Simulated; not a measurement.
# B on Hf(0001): change of the work function

How does B on the fcc site change the work function of Hf(0001) as the layer fills?

Program: an electronic-structure code. Level of theory: plane-wave DFT, PBE, built-in PAW. Results are calculated unless marked as measured.

Most raw output is cut from this account.

## 1. Starting point

The cell holds 4 atoms: 4 Hf. Cell: a = 3.200 Å, b = 3.200 Å, c = 25.594 Å, α = 90.0°, β = 90.0°, γ = 60.0°. Vacuum lies along c.

## 2. The clean slab

The bare slab comes first, as the zero from which every change is counted. The two lowest layers are held at bulk places and the upper ones relax. The dipole correction removes the false field that a one-sided slab makes across the periodic vacuum, so each face gets a flat vacuum level of its own.

input.yaml

```yaml
crystal:
  lattice:
    - [3.2, 0.0, 0.0]
    - [1.6, 2.7712812921, 0.0]
    - [0.0, 0.0, 25.5936]
  atoms:
    - { symbol: Hf, position: [0.6666666667, 0.6666666667, 0.3516504126] }
    - { symbol: Hf, position: [0.0, 0.0, 0.4505501375] }
    - { symbol: Hf, position: [0.6666666667, 0.6666666667, 0.5494498625] }
    - { symbol: Hf, position: [0.0, 0.0, 0.6483495874] }
kpoints:
  mp_grid: { grid: [12, 12, 1] }
hamiltonian:
  xc: pbe
scf:
  occupations: { method: fermi_dirac, width: 0.1 }
  convergence: { dr2_threshold: 1.0e-08 }
efield:
  axis: 3
  dipole_correction: true
  ramp_position: 0.97
  ramp_width: 0.06
relax:
  f_tol: 0.02
  max_steps: 60
  constraints: [{ sites: [0, 1] }]
output:
  write_potential: true
  write_density: true
  volumetric_format: npy
```

Launch:

```sh
$ dft run input.yaml --threads 4 --pin off --max-ram 16384MiB --backend cpu --events-out ev --progress --plain --runs-dir out
```

Run time: 34 s. Hardware: 4 threads of Arm Neoverse V1, shared host; peak memory 0.82 GiB.

Step by step:

```
step  energy less that of the first step (eV)  largest force component (eV/Å)
   1                                   0.0000                          0.8192
   2                                   0.0064                          1.1135
   3                                  -0.0592                          0.1717
   4                                  -0.0611                          0.0471
   5                                  -0.0613                          0.0017
```

Relaxation step 2 was tried and not accepted.

The run keeps the 6 symmetry operations that it works with, so distortions that break them were not tested.

The atoms that moved most (Å):

```
atom     dx     dy      dz  length
 Hf3  0.000  0.000   0.108   0.108
 Hf4  0.000  0.000  -0.043   0.043
```

Numbers from this step:

- energy at zero smearing: -62883.4700 eV
- work function, upper face: 4.332 eV
- work function, lower face: 4.381 eV
- dipole along the normal: 0.002372 e·Å
- step between the vacuum levels: -0.04841 eV

Running mean over 2.5312 Å of the planar mean; the ramp of the sawtooth is left out. Electron's electrostatic potential energy less the Fermi level against z:

```
z (Å)  electron's electrostatic potential energy less the Fermi level (eV)
  3.0                                                                 4.38
  3.5                                                                 4.38
  4.0                                                                 4.38
  4.5                                                                 4.37
  5.0                                                                 4.35
  5.5                                                                 4.30
  6.0                                                                 4.13
  6.5                                                                 3.64
  7.0                                                                 2.31
  7.5                                                               -0.568
  8.0                                                                -4.04
  8.5                                                                -6.61
  9.0                                                                -7.41
  9.5                                                                -7.41
 10.0                                                                -7.30
 10.5                                                                -7.25
 11.0                                                                -7.26
 11.5                                                                -7.25
 12.0                                                                -7.07
 12.5                                                                -6.75
 13.0                                                                -6.68
 13.5                                                                -6.90
 14.0                                                                -7.23
 14.5                                                                -7.58
 15.0                                                                -8.07
 15.5                                                                -8.20
 16.0                                                                -7.96
 16.5                                                                -7.55
 17.0                                                                -6.75
 17.5                                                                -4.37
 18.0                                                               -0.937
 18.5                                                                 2.06
 19.0                                                                 3.51
 19.5                                                                 4.05
 20.0                                                                 4.24
 20.5                                                                 4.30
 21.0                                                                 4.32
 21.5                                                                 4.33
 22.0                                                                 4.33
 22.5                                                                 4.33
```

The relaxation took 5 steps and lowered the energy by 0.061 eV; the largest force on the free atoms ends at 0.0017 eV/Å.

The work function of the upper face is 4.33 eV.

## 3. Adsorbate added, k-mesh 4×4×1, coverage 0.111 ML

System of this step: B/Hf(0001). The cell holds 37 atoms: 36 Hf and 1 B. Cell: a = 9.600 Å, b = 9.600 Å, c = 27.475 Å, α = 90.0°, β = 90.0°, γ = 60.0°. Vacuum lies along c.

The clean slab as it ended is repeated in the plane and the adsorbate is set on one face; the cell's size fixes the coverage, and the k-mesh shrinks with it to keep the sampling density about even. Adsorbate and upper layers relax, since the dipole depends on the height.

input.yaml

```yaml
crystal:
  lattice:
    - [9.6, 0.0, 0.0]
    - [4.8, 8.3138438763, 0.0]
    - [0.0, 0.0, 27.4746097439]
  atoms:
    - { symbol: Hf, position: [0.2222222222, 0.2222222222, 0.3275751715] }
    - { symbol: Hf, position: [0.0, 0.0, 0.4197038687] }
    - { symbol: Hf, position: [0.2222222222, 0.2222222222, 0.5157783203] }
    - { symbol: Hf, position: [0.0, 0.0, 0.6023822176] }
    - { symbol: Hf, position: [0.2222222222, 0.5555555556, 0.3275751715] }
    - { symbol: Hf, position: [0.0, 0.3333333333, 0.4197038687] }
    - { symbol: Hf, position: [0.2222222222, 0.5555555556, 0.5157783203] }
    - { symbol: Hf, position: [0.0, 0.3333333333, 0.6023822176] }
[... 25 atom lines left out ...]
    - { symbol: Hf, position: [0.6666666667, 0.6666666667, 0.4197038687] }
    - { symbol: Hf, position: [0.8888888889, 0.8888888889, 0.5157783203] }
    - { symbol: Hf, position: [0.6666666667, 0.6666666667, 0.6023822176] }
    - { symbol: B, position: [0.1111111111, 0.1111111111, 0.6724248285] }
kpoints:
  mp_grid: { grid: [4, 4, 1] }
hamiltonian:
  xc: pbe
scf:
  occupations: { method: fermi_dirac, width: 0.1 }
  convergence: { dr2_threshold: 1.0e-08 }
efield:
  axis: 3
  dipole_correction: true
  ramp_position: 0.97
  ramp_width: 0.06
relax:
  f_tol: 0.02
  max_steps: 60
  constraints:
    - { sites: [0, 1, 4, 5, 8, 9, 12, 13, 16, 17, 20, 21, 24, 25, 28, 29, 32, 33] }
output:
  write_potential: true
  write_density: true
  volumetric_format: npy
```

Run time: 33 min. Hardware: 4 threads; peak memory 10 GiB; 2.2 h of CPU time.

The steps of the relaxation:

```
step  energy less that of the first step (eV)  largest force component (eV/Å)
   1                                   0.0000                          2.7139
   2                                  -0.7174                          2.0095
   3                                  -1.0281                          0.6572
   4                                  -1.1450                          0.2182
   5                                  -1.1550                          0.0453
   6                                  -1.1560                          0.0078
```

Forces are held to the 6 operations that the run works with; a distortion that breaks them can't arise in this run.

The atoms that moved most (Å):

```
atom      dx      dy      dz  length
 B37   0.000   0.000  -0.671   0.671
 Hf4  -0.051  -0.029   0.034   0.068
Hf16   0.051  -0.029   0.034   0.068
 Hf8   0.000   0.059   0.034   0.068
Hf32  -0.002   0.001   0.057   0.057
Hf24   0.000  -0.002   0.057   0.057
Hf20   0.002   0.001   0.057   0.057
Hf31   0.000   0.016  -0.043   0.046
```

Final coordinates:

```cif
data_structure
_symmetry_space_group_name_H-M 'P 1'
_symmetry_Int_Tables_number 1
_cell_length_a 9.6000
_cell_length_b 9.6000
_cell_length_c 27.4746
_cell_angle_alpha 90.000
_cell_angle_beta 90.000
_cell_angle_gamma 60.000
_cell_volume 2192.83
loop_
_atom_site_label
_atom_site_type_symbol
_atom_site_fract_x
_atom_site_fract_y
_atom_site_fract_z
_atom_site_occupancy
Hf1 Hf 0.22222 0.22222 0.32758 1
Hf2 Hf 0.00000 0.00000 0.41970 1
Hf3 Hf 0.22378 0.22378 0.51611 1
Hf4 Hf 0.99646 0.99646 0.60362 1
Hf5 Hf 0.22222 0.55556 0.32758 1
Hf6 Hf 0.00000 0.33333 0.41970 1
Hf7 Hf 0.22259 0.55537 0.51649 1
Hf8 Hf 0.99646 0.34041 0.60362 1
Hf9 Hf 0.22222 0.88889 0.32758 1
Hf10 Hf 0.00000 0.66667 0.41970 1
Hf11 Hf 0.22378 0.88578 0.51611 1
Hf12 Hf 0.99866 0.66734 0.60222 1
Hf13 Hf 0.55556 0.22222 0.32758 1
Hf14 Hf 0.33333 0.00000 0.41970 1
Hf15 Hf 0.55537 0.22259 0.51649 1
Hf16 Hf 0.34041 0.99646 0.60362 1
Hf17 Hf 0.55556 0.55556 0.32758 1
Hf18 Hf 0.33333 0.33333 0.41970 1
Hf19 Hf 0.55537 0.55537 0.51649 1
Hf20 Hf 0.33346 0.33346 0.60446 1
Hf21 Hf 0.55556 0.88889 0.32758 1
Hf22 Hf 0.33333 0.66667 0.41970 1
Hf23 Hf 0.55752 0.88791 0.51420 1
Hf24 Hf 0.33346 0.66642 0.60446 1
Hf25 Hf 0.88889 0.22222 0.32758 1
Hf26 Hf 0.66667 0.00000 0.41970 1
Hf27 Hf 0.88578 0.22378 0.51611 1
Hf28 Hf 0.66734 0.99866 0.60222 1
Hf29 Hf 0.88889 0.55556 0.32758 1
Hf30 Hf 0.66667 0.33333 0.41970 1
Hf31 Hf 0.88791 0.55752 0.51420 1
Hf32 Hf 0.66642 0.33346 0.60446 1
Hf33 Hf 0.88889 0.88889 0.32758 1
Hf34 Hf 0.66667 0.66667 0.41970 1
Hf35 Hf 0.88791 0.88791 0.51420 1
Hf36 Hf 0.66734 0.66734 0.60222 1
B37 B 0.11111 0.11111 0.64799 1
```

Numbers from this step:

| Item | Value |
| --- | --- |
| energy at zero smearing | -566106.1165 eV |
| work function, upper face | 4.606 eV |
| work function, lower face | 4.377 eV |
| dipole along the normal | -0.1012 e·Å |
| step between the vacuum levels | 0.2295 eV |

Running mean over 2.5312 Å of the planar mean; the ramp of the sawtooth is left out. Electron's electrostatic potential energy less the Fermi level against z:

```
z (Å)  electron's electrostatic potential energy less the Fermi level (eV)
  3.5                                                                 4.38
  4.0                                                                 4.37
  4.5                                                                 4.37
  5.0                                                                 4.35
  5.5                                                                 4.29
  6.0                                                                 4.12
  6.5                                                                 3.64
  7.0                                                                 2.31
  7.5                                                               -0.569
  8.0                                                                -4.05
  8.5                                                                -6.60
  9.0                                                                -7.41
  9.5                                                                -7.41
 10.0                                                                -7.30
 10.5                                                                -7.25
 11.0                                                                -7.26
 11.5                                                                -7.25
 12.0                                                                -7.09
 12.5                                                                -6.78
 13.0                                                                -6.72
 13.5                                                                -6.93
 14.0                                                                -7.23
 14.5                                                                -7.51
 15.0                                                                -7.88
 15.5                                                                -7.97
 16.0                                                                -7.80
 16.5                                                                -7.59
 17.0                                                                -6.99
 17.5                                                                -4.73
 18.0                                                                -1.30
 18.5                                                                 1.80
 19.0                                                                 3.48
 19.5                                                                 4.22
 20.0                                                                 4.49
 20.5                                                                 4.57
 21.0                                                                 4.60
 21.5                                                                 4.60
 22.0                                                                 4.61
 22.5                                                                 4.61
 23.0                                                                 4.61
 23.5                                                                 4.61
 24.0                                                                 4.61
```

The relaxation took 6 steps and lowered the energy by 1.2 eV; the largest force on the free atoms ends at 0.0078 eV/Å.

The covered face has 4.61 eV, +0.27 eV against the clean one; the bare back face has moved by -0.00 eV, a measure of how thin the slab is.

(Part 1 of 2 ends here.)

[Logs are printed without paths, hosts, clocks, repeated set-up lines and the standing remarks that a program may print on its own settings, such as how far it seeks lower states.]

[Hosts, paths, dates, database ids (printed as entryN), source tags and the programs' standing remarks are cut or masked in the printed files.]

[Maps of the electrostatic potential energy from the program leave out the sawtooth potential of an applied field or a dipole correction, so their vacuum need not be flat; planar profiles and work functions include it.]
